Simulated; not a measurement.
## Ag(111) with 4 thermally displaced layers, 2x2: scattering by thermal displacements

Aim: the resistivity of Ag at 500 K from frozen thermal displacements between perfect leads.

Calculated with an electronic-structure code; plane-wave DFT, PBE, PAW files; ballistic transport by layer matching (Landauer), zero bias; PAW set soft_1.

**1. The structure**

The cell holds 40 atoms: 40 Ag. Cell: a = 5.779 Å, b = 5.779 Å, c = 23.651 Å, α = 93.5°, β = 86.5°, γ = 120.0°. It derives from Ag. Regions: lead, 24 atoms (24 Ag); scattering region, 16 atoms (16 Ag). The structure is stacked along c, and the current runs across the ab planes.

**2. With 4 displaced layers**

Each atom of 4 layers is moved at random, by amounts drawn from a normal law 0.1158 Å wide in each direction from the Debye model (225 K) at 500 K. The layers about the cell's end stay perfect and serve as the lead. Disorder leaves little or no symmetry, which makes such runs dear. Energies from -0.05 to 0.05 eV in steps of 0.05 eV are too few for the program's thermal sum, so it prints no conductance; for a metal the transmission near the Fermi level serves, at a fraction of the cost.

Input file input.yaml:

```yaml
crystal:
  lattice:
    - [5.7787594586, 0.0, 0.0]
    - [-2.8893797293, 5.0045524935, 0.0]
    - [1.4446898646, -0.8340920822, 23.5916866996]
  atoms:
    - { symbol: Ag, position: [0.9916666667, 0.0083333333, 0.05] }
    - { symbol: Ag, position: [0.9916666667, 0.5083333333, 0.05] }
    - { symbol: Ag, position: [0.4916666667, 0.0083333333, 0.05] }
    - { symbol: Ag, position: [0.4916666667, 0.5083333333, 0.05] }
    - { symbol: Ag, position: [0.1416666667, 0.3583333333, 0.15] }
    - { symbol: Ag, position: [0.1416666667, 0.8583333333, 0.15] }
    - { symbol: Ag, position: [0.6416666667, 0.3583333333, 0.15] }
    - { symbol: Ag, position: [0.6416666667, 0.8583333333, 0.15] }
    - { symbol: Ag, position: [0.2916666667, 0.2083333333, 0.25] }
    - { symbol: Ag, position: [0.2916666667, 0.7083333333, 0.25] }
    - { symbol: Ag, position: [0.7916666667, 0.2083333333, 0.25] }
    - { symbol: Ag, position: [0.7916666667, 0.7083333333, 0.25] }
    - { symbol: Ag, position: [0.9570755445, 0.0907858654, 0.3560092396] }
    - { symbol: Ag, position: [0.9284298679, 0.5510100128, 0.3474123268] }
    - { symbol: Ag, position: [0.4518197959, 0.0576473421, 0.3536646831] }
    - { symbol: Ag, position: [0.422858571, 0.5944887835, 0.3495268441] }
    - { symbol: Ag, position: [0.1040260793, 0.4048645355, 0.4481399078] }
    - { symbol: Ag, position: [0.1106444445, 0.9272387275, 0.4490062631] }
    - { symbol: Ag, position: [0.5972480287, 0.4234818198, 0.4457295702] }
    - { symbol: Ag, position: [0.5664481048, 0.9169209045, 0.4467097891] }
    - { symbol: Ag, position: [0.194167811, 0.239121866, 0.547705677] }
    - { symbol: Ag, position: [0.2004750805, 0.7238425704, 0.5501797679] }
    - { symbol: Ag, position: [0.7575515501, 0.2523328926, 0.5463514577] }
    - { symbol: Ag, position: [0.7579187299, 0.7746776746, 0.5485279623] }
    - { symbol: Ag, position: [0.9148071194, 0.1322858246, 0.6489845436] }
    - { symbol: Ag, position: [0.8791891319, 0.6165769352, 0.6512146126] }
    - { symbol: Ag, position: [0.3993620469, 0.0780799031, 0.6467537175] }
    - { symbol: Ag, position: [0.3547198908, 0.5683289241, 0.6506203662] }
    - { symbol: Ag, position: [0.0416666667, 0.4583333333, 0.75] }
    - { symbol: Ag, position: [0.0416666667, 0.9583333333, 0.75] }
    - { symbol: Ag, position: [0.5416666667, 0.4583333333, 0.75] }
    - { symbol: Ag, position: [0.5416666667, 0.9583333333, 0.75] }
    - { symbol: Ag, position: [0.1916666667, 0.3083333333, 0.85] }
    - { symbol: Ag, position: [0.1916666667, 0.8083333333, 0.85] }
    - { symbol: Ag, position: [0.6916666667, 0.3083333333, 0.85] }
    - { symbol: Ag, position: [0.6916666667, 0.8083333333, 0.85] }
    - { symbol: Ag, position: [0.8416666667, 0.1583333333, 0.95] }
    - { symbol: Ag, position: [0.8416666667, 0.6583333333, 0.95] }
    - { symbol: Ag, position: [0.3416666667, 0.1583333333, 0.95] }
    - { symbol: Ag, position: [0.3416666667, 0.6583333333, 0.95] }
kpoints:
  mp_grid: { grid: [4, 4, 1] }
hamiltonian:
  xc: pbe
  pseudopotentials: { kind: paw, paw: { folder: soft_1 } }
scf:
  occupations: { method: fermi_dirac, width: 0.1 }
output:
  transmission: { leads: [[0, 4]], kmesh: [8, 8], e_range: [-0.05, 0.05], de: 0.05 }
  write_potential: true
  write_density: true
  volumetric_format: npy
```

Run with:

```
$ dft run input.yaml --threads 4 --pin off --max-ram 15360MiB --backend cpu --events-out ev --progress --plain --runs-dir out
```

Numbers of over 12 decimals in the logs are rounded to 6 here.

The program printed:

```text
Engine: dft, x86_64-unknown-linux-gnu
Pseudopotentials: kind: paw
Pseudopotential: Ag, paw, valence charge 19, recommended cutoff 420 eV (normal), soft_1/Ag.paw
Functional definition: PBE
  parameter kappa = 0.804
  parameter beta = 0.066725
  exchange = pbe_x(kappa = kappa, mu = beta*pi^2/3)
  correlation = pbe_c(beta = beta)
Crystal: 40 atoms, lattice volume = 682.274 Å³
Basis set: ecut = 420 eV, 13363 PW (Γ)
Bands: 456, of which v1, the nominal top of the filled ones, is band 380 counted from 1 (379 counted from 0)
Symmetry: 1 space group operations
Space group: P1 (ITA 1), of the structure as read, at distance tolerance 8.8e-5 Å
k-points: 10 of 16 (time reversal used)
Non-local potential: Ag, projectors of the file, l = 0: 3, l = 1: 2, l = 2: 2, l = 3: 1
PAW form: soft (Blöchl's): semilocal exchange-correlation on the pseudo side does not see the compensation charge
PAW one-centre angular grid: Ag, 590 points (default); XC on 64 Gauss nodes
Initial density: superposition of atomic densities (chi_scale 0.1, normalization cell)
Initial wavefunctions: pseudopotential atomic-orbital guess
Functional: x = pbe(κ = 0.804, μ = 0.219515), c = pbe(β = 0.066725)
SCF iter   1: F=—  HF=-303631.739226 eV  |F-HF|=—  |Δ(HF+E_count)|=         —  Δρ=7.05e-2  dr2=3.62e1  ethr=3.10e-3  ⟨swp⟩=4.0  Hψ=13583  notcnv=0  defer=82
preconditioner: auto → Kerker (q_TF=auto, 2.778 Å⁻¹)  [metal: Δε(μ)=0.035 eV  Ē_g=10.270 eV  σ=0.100 eV  W_gap=0.09  n_scr=260 (ndim 8)  ℏωp=29.8 eV  f_vac=0.000  D(μ)=14.17/eV (n_scr^D=80)]
SCF iter   2: F=—  HF=-303623.206083 eV  |F-HF|=—  |Δ(HF+E_count)|=    8.53e0  Δρ=2.48e-2  dr2=4.53e0  ethr=3.10e-3  ⟨swp⟩=2.2  Hψ=7291  notcnv=0  defer=540
SCF iter   3: F=—  HF=-303622.068077 eV  |F-HF|=—  |Δ(HF+E_count)|=    1.14e0  Δρ=9.63e-3  dr2=5.23e-1  ethr=5.96e-4  ⟨swp⟩=2.3  Hψ=6385  notcnv=0  defer=540
SCF iter   4: F=—  HF=-303622.056035 eV  |F-HF|=—  |Δ(HF+E_count)|=   1.20e-2  Δρ=2.23e-3  dr2=2.11e-2  ethr=6.89e-5  ⟨swp⟩=2.6  Hψ=7501  notcnv=0  defer=540
SCF iter   5: F=—  HF=-303622.063139 eV  |F-HF|=—  |Δ(HF+E_count)|=   7.10e-3  Δρ=3.95e-4  dr2=1.18e-3  ethr=2.78e-6  ⟨swp⟩=2.0  Hψ=6225  notcnv=0  defer=540
SCF iter   6: F=—  HF=-303622.063521 eV  |F-HF|=—  |Δ(HF+E_count)|=   3.82e-4  Δρ=2.25e-4  dr2=7.82e-4  ethr=1.55e-7  ⟨swp⟩=2.0  Hψ=7816  notcnv=0  defer=540
SCF iter   7: F=—  HF=-303622.063470 eV  |F-HF|=—  |Δ(HF+E_count)|=   5.06e-5  Δρ=5.25e-5  dr2=4.68e-5  ethr=1.03e-7  ⟨swp⟩=2.2  Hψ=6662  notcnv=0  defer=540
SCF iter   8: F=—  HF=-303622.063646 eV  |F-HF|=—  |Δ(HF+E_count)|=   1.76e-4  Δρ=1.97e-5  dr2=7.33e-6  ethr=6.16e-9  ⟨swp⟩=1.0  Hψ=4020  notcnv=0  defer=540
SCF iter   9: F=—  HF=-303622.063646 eV  |F-HF|=—  |Δ(HF+E_count)|=   1.98e-7  Δρ=5.22e-6  dr2=1.11e-6  ethr=9.65e-10  ⟨swp⟩=2.1  Hψ=6204  notcnv=0  defer=540
SCF iter  10: F=—  HF=-303622.063646 eV  |F-HF|=—  |Δ(HF+E_count)|=   2.39e-9  Δρ=2.93e-6  dr2=2.03e-7  ethr=1.46e-10  ⟨swp⟩=1.0  Hψ=4020  notcnv=0  defer=540
SCF iter  11: F=-303622.063646 eV  HF=-303622.063646 eV  |F-HF|=3.48e-8  |Δ(HF+E_count)|=   8.91e-9  Δρ=1.18e-6  dr2=3.74e-8  ethr=1.32e-11  ⟨swp⟩=7.6  Hψ=15893  notcnv=0
SCF 1 converged in 11 iterations: F = -303622.063646 eV  dr2 = 3.74e-8
  greatest PAW one-centre occupation: 1.001 electrons in one spin orbital (limit 2), on the Ag atom at site 16 (counted from 0), in its partial waves of l = 0
transmission: 108 of 1020 steps passed
transmission: 207 of 1020 steps passed
[...]
transmission: 1020 of 1020 steps passed
SCF converged after 11 iterations
Free energy (F): -303622.063646 eV
Harris-Foulkes:  -303622.063646 eV  (|F-HF|=3.48e-8)
Internal energy: -303621.632574 eV  (E = F + TS)
E sigma→0 (E₀):  -303621.848110 eV
Entropy (-TS):   -0.431072 eV (-10.777 meV/atom)
Fermi energy:    17.235826 eV
--- Per-component energies (eV) ---
  E_band       = -9464.169256
  E_kinetic    = 18722.862279
  E_local      = -84015.744382  (includes V_loc(G=0)·N_el)
  E_nonlocal   = 1268.058158
  E_hartree    = 41314.067521
  E_xc         = -6371.411807
  E_vxc        = -8065.710483  (∫ρ·V_xc dr)
  E_paw        = -158214.141339  (= ΣΔE_a)
  E_vpaw       = -20001.773421  (= ΣTr[D̂ρ^β])
  E_aug_tail   = 0.014953  (compensation charges beyond the density's cutoff)
  E_ewald      = -116325.337958
  E_smearing   = -0.431072  (= −TS)
  E_closure    = 0.000000  (closes the sum)
  Σ components = -303622.063646   (vs F -303622.063646, Δ=0.00e0)
--- Band table (eV; the first three rows and the last of 10) ---
  k-point 0: bands = [... 376 lower, 17.3920, 17.6849, 17.7094, 17.7475, 17.7847, 18.0039, 18.0416, 18.2287, ... 72 higher]
  k-point 1: bands = [... 376 lower, 16.8393, 16.8670, 16.9691, 17.1028, 17.1562, 17.2889, 17.5566, 17.7221, ... 72 higher]
  k-point 2: bands = [... 376 lower, 16.7926, 16.8350, 16.9755, 17.0114, 17.2992, 17.3894, 17.5826, 17.6556, ... 72 higher]
  k-point 9: bands = [... 376 lower, 16.8238, 16.8698, 16.8893, 16.9004, 17.5616, 17.5698, 17.5866, 17.6189, ... 72 higher]
--- Transmission ---
  basis      : 253 plane waves across, 30 finite elements along
  points     : 34, standing for a mesh of 8 x 8
  energies   : 3 from -0.050000 to 0.050000 eV about the Fermi level, 0.050000 eV apart; the leads are filled to 0.000000 eV, and channels, transmission and decay are at 0.000000 eV
  crystal 0  : Ag4, at the sites [0, 4], period 2.3592 Å, over 14.16 Å; its Hamiltonian steps by up to 4.8 meV
    offset         : up to 0.0000 Å between an atom of the period and one for which it stands
    channels       : 3.234375e0 a spin
    conductance    : none, the energies end too early or step too widely for 300 K: set another output.transmission.e_range or a lower de, or, where they end at an eighth of basis.ecutwfc, a higher one
  junction   : crystal 0 to crystal 0, 0.70 to 21.93 Å
    transmission   : 3.141786e0 a spin
    conductance    : none, the energies end too early or step too widely for 300 K: set another output.transmission.e_range or a lower de, or, where they end at an eighth of basis.ecutwfc, a higher one
```

Elapsed: 3.6 min, on 4 threads of Intel Xeon Platinum 8559C (Emerald Rapids), shared host; peak memory 6.1 GiB.

In the SCF lines HF is the Harris–Foulkes energy and dr2 the Hartree energy of the density residual, in eV; the loop may stop once dr2 is under the threshold and the program's other checks hold. Hψ counts applications of the Hamiltonian.

This step gave:

* free energy: -303622.0636 eV
* energy at zero smearing: -303621.8481 eV
* Fermi energy: 17.24 eV
* cell area: 28.92 Å²
* transmission per spin nearest the Fermi level: 3.142
* open channels per spin nearest the Fermi level: 3.234
* step of the lead's potential: 4.8 meV

Per spin. The transmission, zone mean stays at 3.14 for energy from -0.05 to 0.05 eV.

Per spin. The open channels, zone mean, lead stays at 3.23 for energy from -0.05 to 0.05 eV.

Transmission over k1 and k2. At 0.0000 eV from the Fermi level.

Ten even steps from '_' (2.66) to '@' (3.88):
```
::@@::::%%::::::
::::@@::%%::::::
::::::____::::::
@@@@@@______@@@@
::::::::____::::
::::::::%%::@@::
::::::::%%::::@@
@@::::::%%::::::
```
Columns: k1 (b1) from -0.5 to 0.375; rows upwards: k2 (b2) from -0.5 to 0.375.

Open channels over k1 and k2. At 0.0000 eV from the Fermi level.

Ten even steps from '0' (3.00) to '9' (4.00):
```
09009000
00909000
00000000
99900099
00000000
00009090
00009009
90009000
```
Columns: k1 (b1) from -0.5 to 0.375; rows upwards: k2 (b2) from -0.5 to 0.375.

Over the solved energies the transmission per spin lies between 3.14 and 3.14, out of 3.23 channels of the lead on average (up to 3.23).

**3. With 8 displaced layers**

Each atom of 8 layers is moved at random, by amounts drawn from a normal law 0.1158 Å wide in each direction from the Debye model (225 K) at 500 K. A fresh draw is used; the growth of the resistance with length is what counts.

System of this step: Ag(111) with 8 thermally displaced layers, 2x2. The cell holds 56 atoms: 56 Ag. Cell: a = 5.779 Å, b = 5.779 Å, c = 33.070 Å, α = 87.5°, β = 92.5°, γ = 120.0°. It derives from Ag. Regions: lead, 24 atoms (24 Ag); scattering region, 32 atoms (32 Ag). The structure is stacked along c, and the current runs across the ab planes.

Input file input.yaml:

```yaml
crystal:
  lattice:
    - [5.7787594586, 0.0, 0.0]
    - [-2.8893797293, 5.0045524935, 0.0]
    - [-1.4446898646, 0.8340920822, 33.0283613795]
  atoms:
    - { symbol: Ag, position: [0.005952381, 0.994047619, 0.0357142857] }
    - { symbol: Ag, position: [0.005952381, 0.494047619, 0.0357142857] }
    - { symbol: Ag, position: [0.505952381, 0.994047619, 0.0357142857] }
    - { symbol: Ag, position: [0.505952381, 0.494047619, 0.0357142857] }
    - { symbol: Ag, position: [0.1845238095, 0.3154761905, 0.1071428571] }
    - { symbol: Ag, position: [0.1845238095, 0.8154761905, 0.1071428571] }
    - { symbol: Ag, position: [0.6845238095, 0.3154761905, 0.1071428571] }
    - { symbol: Ag, position: [0.6845238095, 0.8154761905, 0.1071428571] }
    - { symbol: Ag, position: [0.3630952381, 0.1369047619, 0.1785714286] }
    - { symbol: Ag, position: [0.3630952381, 0.6369047619, 0.1785714286] }
    - { symbol: Ag, position: [0.8630952381, 0.1369047619, 0.1785714286] }
    - { symbol: Ag, position: [0.8630952381, 0.6369047619, 0.1785714286] }
    - { symbol: Ag, position: [0.0445044826, 0.9404357168, 0.2548563158] }
    - { symbol: Ag, position: [0.0656210492, 0.4726099202, 0.251407874] }
    - { symbol: Ag, position: [0.5457641102, 0.9271659994, 0.2521516563] }
    - { symbol: Ag, position: [0.5335000244, 0.417243254, 0.251216246] }
    - { symbol: Ag, position: [0.2240037117, 0.2980950084, 0.319889778] }
    - { symbol: Ag, position: [0.2233259479, 0.7882039114, 0.3183575128] }
    - { symbol: Ag, position: [0.7313024661, 0.2770464342, 0.323154589] }
    - { symbol: Ag, position: [0.722700515, 0.8045322603, 0.3235496396] }
    - { symbol: Ag, position: [0.4032879128, 0.1150718101, 0.3972722417] }
    - { symbol: Ag, position: [0.4170063238, 0.5642777622, 0.3959522794] }
    - { symbol: Ag, position: [0.9064518829, 0.0996074886, 0.3893290563] }
    - { symbol: Ag, position: [0.9097316553, 0.5716752822, 0.3948441324] }
    - { symbol: Ag, position: [0.0847820136, 0.885795367, 0.4632254716] }
    - { symbol: Ag, position: [0.054862852, 0.427379446, 0.4695931869] }
    - { symbol: Ag, position: [0.5970154289, 0.8818270593, 0.4622706745] }
    - { symbol: Ag, position: [0.6099852973, 0.4589039356, 0.4657619429] }
    - { symbol: Ag, position: [0.244432692, 0.2509299854, 0.5356560399] }
    - { symbol: Ag, position: [0.2436032522, 0.7268330788, 0.5370715257] }
    - { symbol: Ag, position: [0.7609147204, 0.2420263867, 0.5349373298] }
    - { symbol: Ag, position: [0.7252960617, 0.7320976517, 0.5399425634] }
    - { symbol: Ag, position: [0.4148360616, 0.0313964817, 0.6118197159] }
    - { symbol: Ag, position: [0.469562221, 0.6141997776, 0.6073619453] }
    - { symbol: Ag, position: [0.9093129829, 0.0312188529, 0.6117825502] }
    - { symbol: Ag, position: [0.9761220771, 0.546865924, 0.6048749911] }
    - { symbol: Ag, position: [0.1152766143, 0.8678568916, 0.6776231952] }
    - { symbol: Ag, position: [0.108947087, 0.3907052687, 0.6824084692] }
    - { symbol: Ag, position: [0.623919218, 0.9084044398, 0.6770998323] }
    - { symbol: Ag, position: [0.5940858828, 0.3382945, 0.6734897553] }
    - { symbol: Ag, position: [0.3011234136, 0.1943444234, 0.7520324439] }
    - { symbol: Ag, position: [0.3182968607, 0.7384434498, 0.752845345] }
    - { symbol: Ag, position: [0.8103388478, 0.2061582561, 0.7475527006] }
    - { symbol: Ag, position: [0.7707084844, 0.6977048229, 0.7460402565] }
    - { symbol: Ag, position: [0.4702380952, 0.0297619048, 0.8214285714] }
    - { symbol: Ag, position: [0.4702380952, 0.5297619048, 0.8214285714] }
    - { symbol: Ag, position: [0.9702380952, 0.0297619048, 0.8214285714] }
    - { symbol: Ag, position: [0.9702380952, 0.5297619048, 0.8214285714] }
    - { symbol: Ag, position: [0.1488095238, 0.8511904762, 0.8928571429] }
    - { symbol: Ag, position: [0.1488095238, 0.3511904762, 0.8928571429] }
    - { symbol: Ag, position: [0.6488095238, 0.8511904762, 0.8928571429] }
    - { symbol: Ag, position: [0.6488095238, 0.3511904762, 0.8928571429] }
    - { symbol: Ag, position: [0.3273809524, 0.1726190476, 0.9642857143] }
    - { symbol: Ag, position: [0.3273809524, 0.6726190476, 0.9642857143] }
    - { symbol: Ag, position: [0.8273809524, 0.1726190476, 0.9642857143] }
    - { symbol: Ag, position: [0.8273809524, 0.6726190476, 0.9642857143] }
kpoints:
  mp_grid: { grid: [4, 4, 1] }
hamiltonian:
  xc: pbe
  pseudopotentials: { kind: paw, paw: { folder: soft_1 } }
scf:
  occupations: { method: fermi_dirac, width: 0.1 }
output:
  transmission: { leads: [[0, 4]], kmesh: [8, 8], e_range: [-0.05, 0.05], de: 0.05 }
  write_potential: true
  write_density: true
  volumetric_format: npy
```

The program printed:

```text
[...]
Crystal: 56 atoms, lattice volume = 955.184 Å³
Basis set: ecut = 420 eV, 18759 PW (Γ)
Bands: 639, of which v1, the nominal top of the filled ones, is band 532 counted from 1 (531 counted from 0)
Symmetry: 1 space group operations
[...]
k-points: 10 of 16 (time reversal used)
[...]
SCF iter   1: F=—  HF=-425082.718064 eV  |F-HF|=—  |Δ(HF+E_count)|=         —  Δρ=7.02e-2  dr2=5.04e1  ethr=3.10e-3  ⟨swp⟩=4.0  Hψ=19044  notcnv=0  defer=130
[...]
SCF iter  12: F=-425069.262905 eV  HF=-425069.262905 eV  |F-HF|=4.07e-9  |Δ(HF+E_count)|=   4.54e-9  Δρ=6.27e-7  dr2=6.70e-9  ethr=9.40e-12  ⟨swp⟩=8.0  Hψ=23306  notcnv=0
SCF 1 converged in 12 iterations: F = -425069.262905 eV  dr2 = 6.70e-9
[...]
transmission: 141 of 1394 steps passed
transmission: 282 of 1394 steps passed
[...]
transmission: 1394 of 1394 steps passed
SCF converged after 12 iterations
Free energy (F): -425069.262905 eV
[...]
Internal energy: -425068.631630 eV  (E = F + TS)
E sigma→0 (E₀):  -425068.947268 eV
Entropy (-TS):   -0.631275 eV (-11.273 meV/atom)
Fermi energy:    17.168320 eV
[...]
--- Band table (eV; the first three rows and the last of 10) ---
  k-point 0: bands = [... 528 lower, 17.4630, 17.6272, 17.7163, 17.8353, 17.8703, 17.9177, 17.9705, 18.0391, ... 103 higher]
  k-point 1: bands = [... 528 lower, 16.9789, 16.9978, 17.0280, 17.1105, 17.1310, 17.2515, 17.3379, 17.4218, ... 103 higher]
  k-point 2: bands = [... 528 lower, 16.9040, 16.9369, 16.9805, 17.0065, 17.0337, 17.0932, 17.2239, 17.2444, ... 103 higher]
  k-point 9: bands = [... 528 lower, 16.8013, 16.8065, 17.0520, 17.0721, 17.1016, 17.1146, 17.4029, 17.4240, ... 103 higher]
--- Transmission ---
  basis      : 253 plane waves across, 41 finite elements along
  points     : 34, standing for a mesh of 8 x 8
[...]
channels       : 3.328125e0 a spin
[...]
junction   : crystal 0 to crystal 0, 0.70 to 31.37 Å
    transmission   : 3.106309e0 a spin
[...]
```

Elapsed: 6.3 min, on 4 threads; peak memory 9.9 GiB; 22 min of CPU time.

This step gave:

```
free energy                                    : -425069.2629 eV
energy at zero smearing                        : -425068.9473 eV
Fermi energy                                   : 17.17 eV
transmission per spin nearest the Fermi level  : 3.106
open channels per spin nearest the Fermi level : 3.328
step of the lead's potential                   : 5.5 meV
```

Per spin. Table of transmission, zone mean by energy, zero at the Fermi level:

| energy (eV) | transmission, zone mean |
| --- | --- |
| -0.0500 | 3.11 |
| 0.0000 | 3.11 |
| 0.0500 | 3.06 |

Over the solved energies the transmission per spin lies between 3.06 and 3.11, out of 3.30 channels of the lead on average (up to 3.33).

[end of part 1 of 2]

[Logs are printed without paths, hosts, clocks, repeated set-up lines and the standing remarks that a program may print on its own settings, such as how far it seeks lower states.]

[Hosts, paths, dates, database ids (printed as entryN), source tags and the programs' standing remarks are cut or masked in the printed files.]
